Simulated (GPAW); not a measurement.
## Work function of Zr2CCl2 MXene monolayer at several levels

How far do functional and basis move the work function of Zr2CCl2 MXene monolayer?

Method: GPAW, PAW setups; layer in a repeated cell with vacuum, relaxation of atoms and in-plane cell, in the first sound run; inputs show where later runs differ, in GPAW 26.7.0.

### Step 1. Starting point

The cell holds 5 atoms: 2 Cl, 2 Zr and 1 C. Its edges and angles: a = 3.289 Å, b = 3.289 Å, c = 22.133 Å, α = 90.0°, β = 90.0°, γ = 120.0°. Vacuum lies along c.

### Step 2. Relaxation

Forces are removed first; all later runs use this geometry.

run.py

```python
import json
import numpy as np
from ase import Atoms
from ase.filters import FrechetCellFilter
from ase.optimize import BFGS
from gpaw import GPAW, PW

slab = Atoms(
    ['Cl', 'Zr', 'C', 'Zr', 'Cl'],
    positions=[
        [-0.00000, 1.89891, 8.00000],
        [1.64450, 0.94945, 9.76867],
        [0.00000, 0.00000, 11.06642],
        [-0.00000, 1.89891, 12.36417],
        [1.64450, 0.94945, 14.13284]],
    cell=[[3.289, 0.0, 0.0], [-1.6445, 2.84836, 0.0], [0.0, 0.0, 22.1328]],
    pbc=[True, True, True])

slab.calc = GPAW(mode=PW(600), xc='PBE', kpts={'size': (12, 12, 1), 'gamma': True},
                 occupations={'name': 'fermi-dirac', 'width': 0.05}, nbands='160%',
                 convergence={'density': 1e-05}, maxiter=200,
                 symmetry={'tolerance': 1e-3}, txt='slab.txt')
result = {}
# The in-plane cell is free; stress needs a cell that repeats along all three vectors
path = []
opt = BFGS(FrechetCellFilter(slab, mask=[1, 1, 0, 0, 0, 1]), maxstep=0.2)
opt.attach(lambda: path.append((slab.get_potential_energy(), slab.positions.tolist(), slab.get_forces().tolist())))
result['relaxed'] = bool(opt.run(fmax=0.02, steps=45))
result['path'] = path
result['cell'] = slab.cell.tolist()
print('in-plane lattice', slab.cell.cellpar().round(4)[[0, 1, 5]])
energy = slab.get_potential_energy()
fermi = slab.calc.get_fermi_level()
v = slab.calc.get_electrostatic_potential().mean((0, 1)) - fermi
n = slab.calc.get_pseudo_density().mean((0, 1))
L = slab.cell[2, 2]
z = np.arange(len(v)) * L / len(v)
low, high = slab.positions[:, 2].min(), slab.positions[:, 2].max()
below, above = np.interp([low - 5.8, high + 5.8], z, v)
slopes = [np.interp(x, z, np.gradient(v, z)) for x in (low - 5.8, high + 5.8)]
eps = np.array([[slab.calc.get_eigenvalues(k, s) for k in range(len(slab.calc.get_ibz_k_points()))]
                for s in range(slab.calc.get_number_of_spins())]) - fermi
top, bottom = eps[eps < 0].max(), eps[eps > 0].min()
dipole = slab.get_dipole_moment()[2]
print(f'energy {energy:.4f} eV, Fermi level {fermi:.4f} eV, dipole {dipole:.5f} e A')
print(f'potential 5.8 A off the faces, from the Fermi level: lower {below:.4f} eV, upper {above:.4f} eV')
print(f'slope of the potential there: lower {slopes[0]:.5f}, upper {slopes[1]:.5f} eV/A')
print(f'nearest levels on the mesh: {top:.4f} and {bottom:.4f} eV')
print('magnetic moment', round(slab.get_magnetic_moment(), 3))
result.update(energy=energy, fermi=fermi, dipole=dipole, below=below, above=above, slopes=slopes, edges=[top, bottom],
              z=z.tolist(), v=v.tolist(), n=n.tolist(), positions=slab.positions.tolist(),
              forces=slab.get_forces(apply_constraint=False).tolist(), moments=slab.get_magnetic_moments().tolist())
json.dump(result, open('result.json', 'w'))
```

Launch:

```bash
OMP_NUM_THREADS=1 OPENBLAS_NUM_THREADS=1 python run.py
```

Output:

```text
Step          Energy          fmax
BFGS:    0      -34.952311        1.518724
BFGS:    1      -35.043057        0.952537
BFGS:    2      -35.152131        0.771498
BFGS:    3      -35.188856        0.576336
BFGS:    4      -35.223363        0.570472
BFGS:    5      -35.267863        0.485508
BFGS:    6      -35.279834        0.359982
BFGS:    7      -35.287694        0.282609
BFGS:    8      -35.296026        0.366064
BFGS:    9      -35.303223        0.260479
BFGS:   10      -35.305563        0.072040
BFGS:   11      -35.305740        0.005920
in-plane lattice [  3.4353   3.4353 120.    ]
energy -35.3012 eV, Fermi level 0.7343 eV, dipole 0.00070 e A
potential 5.8 A off the faces, from the Fermi level: lower 4.3246 eV, upper 4.3222 eV
slope of the potential there: lower 0.00053, upper 0.00054 eV/A
nearest levels on the mesh: -0.1563 and 0.0154 eV
magnetic moment 0.0
```

Run time: 7.7 min. Hardware: 1 thread of Intel Xeon 6975P-C (Granite Rapids), shared host; peak memory 0.5 GiB.

Numbers from this step:

```
dipole along the normal                    : 7.04e-4 e·Å
levels nearest the Fermi level on the mesh : -0.1563, 0.01535 eV from the Fermi level
```

The electrostatic potential energy of an electron (without an applied field's), less the Fermi level, planar mean oscillates, so the rows of the table below give means over windows of 1.76 Å about each position, cut where the curve ends. Its maxima inside the range that stand out by 2 % of the span (Å: eV): 8.9: -3.88, 10.6: -7.72, 11.5: -7.72, 13.3: -3.89. Its minima: 8.1: -16.6, 9.8: -19.9, 11.1: -10.7, 12.3: -19.9, 14.1: -16.6.

Table of electrostatic potential energy of an electron (without an applied field's), less the Fermi level, planar mean by z; means over each step:

```tsv
z (Å)	electrostatic potential energy of an electron (without an applied field's), less the Fermi level, planar mean (eV)
0.88	4.32
2.64	4.32
4.40	4.33
6.16	4.12
7.92	-6.82
9.68	-12.3
11.44	-11.4
13.20	-10.3
14.96	-0.944
16.72	4.30
18.48	4.32
20.24	4.32
22.00	4.32
```

The pseudo valence density, planar mean oscillates, so the rows of the table below give means over windows of 1.41 Å about each position, cut where the curve ends. Its maxima inside the range that stand out by 2 % of the span (Å: e/Å³): 8.4: 0.488, 9.8: 1.06, 12.3: 1.06, 13.7: 0.488. Its minima: 9.0: 0.295, 11.1: 0.496, 13.2: 0.295.

Pseudo valence density, planar mean against z; means over each step:

```tsv
z (Å)	pseudo valence density, planar mean (e/Å³)
3.52	1.6e-6
4.93	1.5e-4
6.34	0.0184
7.75	0.358
9.16	0.522
10.57	0.634
11.98	0.739
13.39	0.408
14.80	0.231
16.21	0.00424
17.62	3.7e-5
```

The relaxation lowered the energy of the cell by 0.356 eV (energies extrapolated to zero smearing; the optimiser's log prints free energies). The largest force left on a free atom is 0.0059 eV/Å.

### Step 3. The slab's potential

With the geometry fixed, the planar mean of the potential gives the vacuum level on each side.

This step: GPAW, PAW setups; slab in vacuum (GPAW 26.7.0).

The cell differs from the one that the last finished run ended in (c 22.133 → 21.968 Å).

Edit run.py of step 2 so:

```diff
@@ -3,4 +3,2 @@
 from ase import Atoms
-from ase.filters import FrechetCellFilter
-from ase.optimize import BFGS
 from gpaw import GPAW, PW
@@ -10,23 +8,16 @@
     positions=[
-        [-0.00000, 1.89891, 8.00000],
-        [1.64450, 0.94945, 9.76867],
-        [0.00000, 0.00000, 11.06642],
-        [-0.00000, 1.89891, 12.36417],
-        [1.64450, 0.94945, 14.13284]],
-    cell=[[3.289, 0.0, 0.0], [-1.6445, 2.84836, 0.0], [0.0, 0.0, 22.1328]],
-    pbc=[True, True, True])
+        [-0.00000, 1.98339, 8.00000],
+        [1.71766, 0.99169, 9.78917],
+        [0.00000, 0.00000, 10.98407],
+        [-0.00000, 1.98339, 12.17897],
+        [1.71766, 0.99169, 13.96814]],
+    cell=[[3.43532, -0.0, 0.0], [-1.71766, 2.97508, 0.0], [0.0, 0.0, 21.9681]],
+    pbc=[True, True, False])
 
-slab.calc = GPAW(mode=PW(600), xc='PBE', kpts={'size': (12, 12, 1), 'gamma': True},
+slab.calc = GPAW(mode=PW(500), xc='PBE', kpts={'size': (12, 12, 1), 'gamma': True},
                  occupations={'name': 'fermi-dirac', 'width': 0.05}, nbands='160%',
                  convergence={'density': 1e-05}, maxiter=200,
+                 poissonsolver={'dipolelayer': 'xy'},
                  symmetry={'tolerance': 1e-3}, txt='slab.txt')
 result = {}
-# The in-plane cell is free; stress needs a cell that repeats along all three vectors
-path = []
-opt = BFGS(FrechetCellFilter(slab, mask=[1, 1, 0, 0, 0, 1]), maxstep=0.2)
-opt.attach(lambda: path.append((slab.get_potential_energy(), slab.positions.tolist(), slab.get_forces().tolist())))
-result['relaxed'] = bool(opt.run(fmax=0.02, steps=45))
-result['path'] = path
-result['cell'] = slab.cell.tolist()
-print('in-plane lattice', slab.cell.cellpar().round(4)[[0, 1, 5]])
 energy = slab.get_potential_energy()
```

Output:

```text
energy -35.2511 eV, Fermi level 0.7712 eV, dipole 0.00070 e A
potential 5.8 A off the faces, from the Fermi level: lower 4.3307 eV, upper 4.3188 eV
slope of the potential there: lower -0.00005, upper 0.00006 eV/A
nearest levels on the mesh: -0.1562 and 0.0152 eV
magnetic moment 0.0
```

Wall time 40 s (1 thread); peak memory 0.28 GiB.

Numbers from this step:

* dipole along the normal: 7.00e-4 e·Å
* levels nearest the Fermi level on the mesh: -0.1562, 0.01524 eV from the Fermi level
* upper work function: 4.319 eV
* lower work function: 4.331 eV

The electrostatic potential energy of an electron (without an applied field's), less the Fermi level, planar mean oscillates, so the rows of the table below give means over windows of 1.83 Å about each position, cut where the curve ends. Its maxima inside the range that stand out by 2 % of the span (Å: eV): 8.8: -3.88, 10.6: -7.68, 11.4: -7.68, 13.2: -3.88. Its minima: 8.1: -16.4, 9.8: -20.0, 11.0: -10.7, 12.2: -20.0, 13.9: -16.4.

Table of electrostatic potential energy of an electron (without an applied field's), less the Fermi level, planar mean by z; means over each step:

z (Å), electrostatic potential energy of an electron (without an applied field's), less the Fermi level, planar mean (eV) and a bar from the least value:
```
     0.92        4.3 ##############################
     2.75        4.3 ##############################
     4.58        4.3 ##############################
     6.41        3.6 #############################
     8.23       -8.1 #########
    10.07      -13.1 
    11.89      -13.1 
    13.73       -8.2 ########
    15.55        3.6 #############################
    17.38        4.3 ##############################
    19.21        4.3 ##############################
    21.05        4.3 ##############################
```

Table of pseudo valence density, planar mean by z:

```tsv
z (Å)	pseudo valence density, planar mean (e/Å³)
4.5	2.1e-5
5.0	1.1e-4
5.5	5.6e-4
6.0	0.00310
6.5	0.0178
7.0	0.0979
7.5	0.368
8.0	0.446
8.5	0.432
9.0	0.306
9.5	0.769
10.0	0.914
10.5	0.513
11.0	0.496
11.5	0.517
12.0	0.949
12.5	0.722
13.0	0.296
13.5	0.446
14.0	0.446
14.5	0.347
15.0	0.0863
15.5	0.0159
16.0	0.00282
16.5	5.1e-4
17.0	9.6e-5
```

The potential is flat to 5.7e-5 eV/Å where it is read, so the vacuum is wide enough.

### Step 4. Self-consistent run: xc = "LDA"

The same geometry under LDA, to see how far the functional moves the levels against the vacuum.

Edit run.py of step 3 so:

```diff
@@ -16,3 +16,3 @@
 
-slab.calc = GPAW(mode=PW(500), xc='PBE', kpts={'size': (12, 12, 1), 'gamma': True},
+slab.calc = GPAW(mode=PW(500), xc='LDA', kpts={'size': (12, 12, 1), 'gamma': True},
                  occupations={'name': 'fermi-dirac', 'width': 0.05}, nbands='160%',
```

Output:

```text
energy -38.9812 eV, Fermi level 0.4912 eV, dipole 0.00070 e A
potential 5.8 A off the faces, from the Fermi level: lower 4.6021 eV, upper 4.5902 eV
slope of the potential there: lower -0.00005, upper 0.00006 eV/A
nearest levels on the mesh: -0.1469 and 0.0113 eV
magnetic moment 0.0
```

Wall time 39 s (1 thread); peak memory 0.28 GiB.

This step gave:

```yaml
dipole_along_the_normal: 7.01e-4 e·Å
levels_nearest_the_fermi_level_on_the_mesh: -0.1469, 0.01131 eV from the Fermi level
upper_work_function: 4.590 eV
lower_work_function: 4.602 eV
```

The electrostatic potential energy of an electron (without an applied field's), less the Fermi level, planar mean oscillates, so the rows of the table below give means over windows of 1.83 Å about each position, cut where the curve ends. Its maxima inside the range that stand out by 2 % of the span (Å: eV): 8.8: -3.54, 10.6: -7.39, 11.4: -7.39, 13.2: -3.55. Its minima: 8.1: -16.2, 9.8: -19.7, 11.0: -10.4, 12.2: -19.7, 13.9: -16.2.

The electrostatic potential energy of an electron (without an applied field's), less the Fermi level, planar mean by z; means over each step:

z (Å), electrostatic potential energy of an electron (without an applied field's), less the Fermi level, planar mean (eV) and a bar from the least value:
```
     0.92        4.6 ##############################
     2.75        4.6 ##############################
     4.58        4.6 ##############################
     6.41        3.9 #############################
     8.23       -7.8 #########
    10.07      -12.8 
    11.89      -12.8 
    13.73       -7.9 ########
    15.55        3.9 #############################
    17.38        4.6 ##############################
    19.21        4.6 ##############################
    21.05        4.6 ##############################
```

The pseudo valence density, planar mean oscillates, so the rows of the table below give means over windows of 1.65 Å about each position, cut where the curve ends. Its maxima inside the range that stand out by 2 % of the span (Å: e/Å³): 8.2: 0.491, 9.9: 1.04, 12.1: 1.04, 13.7: 0.491. Its minima: 9.0: 0.298, 10.8: 0.496, 13.0: 0.298.

The pseudo valence density, planar mean by z; means over each step:

```tsv
z (Å)	pseudo valence density, planar mean (e/Å³)
4.12	1.6e-5
5.77	0.00446
7.42	0.280
9.07	0.554
10.72	0.580
12.37	0.657
14.02	0.389
15.67	0.0263
17.32	9.2e-5
```

Force by atom:

```tsv
atom	x (eV/Å)	y (eV/Å)	z (eV/Å)	size
Cl1	0.000	0.000	0.543	0.543
Zr2	0.000	0.000	0.094	0.094
C3	0.000	0.000	0.000	0.000
Zr4	0.000	0.000	-0.094	0.094
Cl5	0.000	0.000	-0.543	0.543
```

The upper face's work function is 4.590 eV, against 4.319 eV in the first plane-wave PBE run at this geometry.

### Step 5. Self-consistent run: xc = "vdW-DF2"

The same geometry under vdW-DF2, to see how far the functional moves the levels against the vacuum (the van der Waals functionals take revPBE setups).

Edit run.py of step 4 so:

```diff
@@ -16,3 +16,3 @@
 
-slab.calc = GPAW(mode=PW(500), xc='LDA', kpts={'size': (12, 12, 1), 'gamma': True},
+slab.calc = GPAW(mode=PW(500), xc='vdW-DF2', kpts={'size': (12, 12, 1), 'gamma': True},
                  occupations={'name': 'fermi-dirac', 'width': 0.05}, nbands='160%',
```

Output:

```text
energy -257.3958 eV, Fermi level 0.5753 eV, dipole 0.00070 e A
potential 5.8 A off the faces, from the Fermi level: lower 4.6949 eV, upper 4.6830 eV
slope of the potential there: lower -0.00079, upper 0.00080 eV/A
nearest levels on the mesh: -0.1592 and 0.0013 eV
magnetic moment 0.0
```

Elapsed: 57 s, on 1 thread; peak memory 0.48 GiB.

This step gave:

| Property | Result |
| --- | --- |
| dipole along the normal | 6.99e-4 e·Å |
| levels nearest the Fermi level on the mesh | -0.1592, 0.001255 eV from the Fermi level |
| upper work function | 4.683 eV |
| lower work function | 4.695 eV |

The upper face's work function is 4.683 eV, against 4.319 eV in the first plane-wave PBE run at this geometry.

### Step 6. OptPBE vdW: xc = "optPBE-vdW"

The same geometry under optPBE-vdW, to see how far the functional moves the levels against the vacuum (the van der Waals functionals take revPBE setups).

Edit run.py of step 5 so:

```diff
@@ -16,3 +16,3 @@
 
-slab.calc = GPAW(mode=PW(500), xc='vdW-DF2', kpts={'size': (12, 12, 1), 'gamma': True},
+slab.calc = GPAW(mode=PW(500), xc='optPBE-vdW', kpts={'size': (12, 12, 1), 'gamma': True},
                  occupations={'name': 'fermi-dirac', 'width': 0.05}, nbands='160%',
```

Output:

```text
energy -74.6911 eV, Fermi level 0.6333 eV, dipole 0.00070 e A
potential 5.8 A off the faces, from the Fermi level: lower 4.5411 eV, upper 4.5292 eV
slope of the potential there: lower -0.00005, upper 0.00006 eV/A
nearest levels on the mesh: -0.1552 and 0.0085 eV
magnetic moment 0.0
```

Run time: 51 s. Hardware: 1 thread; peak memory 0.47 GiB.

Numbers from this step:

```yaml
levels_nearest_the_fermi_level_on_the_mesh: -0.1552, 0.008505 eV from the Fermi level
upper_work_function: 4.529 eV
lower_work_function: 4.541 eV
```

The upper face's work function is 4.529 eV, against 4.319 eV in the first plane-wave PBE run at this geometry.

### Step 7. Self-consistent run: xc = "revPBE"

The same geometry under revPBE, to see how far the functional moves the levels against the vacuum.

Edit run.py of step 6 so:

```diff
@@ -16,3 +16,3 @@
 
-slab.calc = GPAW(mode=PW(500), xc='optPBE-vdW', kpts={'size': (12, 12, 1), 'gamma': True},
+slab.calc = GPAW(mode=PW(500), xc='revPBE', kpts={'size': (12, 12, 1), 'gamma': True},
                  occupations={'name': 'fermi-dirac', 'width': 0.05}, nbands='160%',
```

Output:

```text
energy -33.6635 eV, Fermi level 0.8655 eV, dipole 0.00070 e A
potential 5.8 A off the faces, from the Fermi level: lower 4.2268 eV, upper 4.2149 eV
slope of the potential there: lower -0.00005, upper 0.00006 eV/A
nearest levels on the mesh: -0.1574 and 0.0146 eV
magnetic moment 0.0
```

The job ended after 41 s (1 thread; peak memory 0.28 GiB).

Numbers from this step:

```
dipole along the normal                    : 7.00e-4 e·Å
levels nearest the Fermi level on the mesh : -0.1574, 0.01463 eV from the Fermi level
upper work function                        : 4.215 eV
lower work function                        : 4.227 eV
```

The electrostatic potential energy of an electron (without an applied field's), less the Fermi level, planar mean oscillates, so the rows of the table below give means over windows of 1.83 Å about each position, cut where the curve ends. Its maxima inside the range that stand out by 2 % of the span (Å: eV): 8.8: -3.96, 10.6: -7.76, 11.4: -7.76, 13.2: -3.97. Its minima: 8.1: -16.5, 9.8: -20.0, 11.0: -10.7, 12.2: -20.1, 13.9: -16.5.

The electrostatic potential energy of an electron (without an applied field's), less the Fermi level, planar mean by z; means over each step:

z (Å), electrostatic potential energy of an electron (without an applied field's), less the Fermi level, planar mean (eV) and a bar from the least value:
```
     0.92        4.2 ##############################
     2.75        4.2 ##############################
     4.58        4.2 ##############################
     6.41        3.5 #############################
     8.23       -8.2 #########
    10.07      -13.1 
    11.89      -13.2 
    13.73       -8.2 ########
    15.55        3.5 #############################
    17.38        4.2 ##############################
    19.21        4.2 ##############################
    21.05        4.2 ##############################
```

The upper face's work function is 4.215 eV, against 4.319 eV in the first plane-wave PBE run at this geometry.

### Step 8. Self-consistent run: xc = "RPBE"

The same geometry under RPBE, to see how far the functional moves the levels against the vacuum.

Edit run.py of step 7 so:

```diff
@@ -16,3 +16,3 @@
 
-slab.calc = GPAW(mode=PW(500), xc='revPBE', kpts={'size': (12, 12, 1), 'gamma': True},
+slab.calc = GPAW(mode=PW(500), xc='RPBE', kpts={'size': (12, 12, 1), 'gamma': True},
                  occupations={'name': 'fermi-dirac', 'width': 0.05}, nbands='160%',
```

Output:

```text
energy -33.3992 eV, Fermi level 0.8738 eV, dipole 0.00070 e A
potential 5.8 A off the faces, from the Fermi level: lower 4.2300 eV, upper 4.2181 eV
slope of the potential there: lower -0.00005, upper 0.00006 eV/A
nearest levels on the mesh: -0.1584 and 0.0145 eV
magnetic moment 0.0
```

It took 39 s on 1 thread; peak memory 0.28 GiB.

This step gave:

- dipole along the normal: 6.99e-4 e·Å
- levels nearest the Fermi level on the mesh: -0.1584, 0.01450 eV from the Fermi level
- upper work function: 4.218 eV
- lower work function: 4.230 eV

The upper face's work function is 4.218 eV, against 4.319 eV in the first plane-wave PBE run at this geometry.

[end of part 1 of 2]

[Logs are printed without paths, hosts, clocks, repeated set-up lines and the standing remarks that a program may print on its own settings, such as how far it seeks lower states.]

[Hosts, paths, dates, database ids (printed as entryN), source tags and the programs' standing remarks are cut or masked in the printed files.]
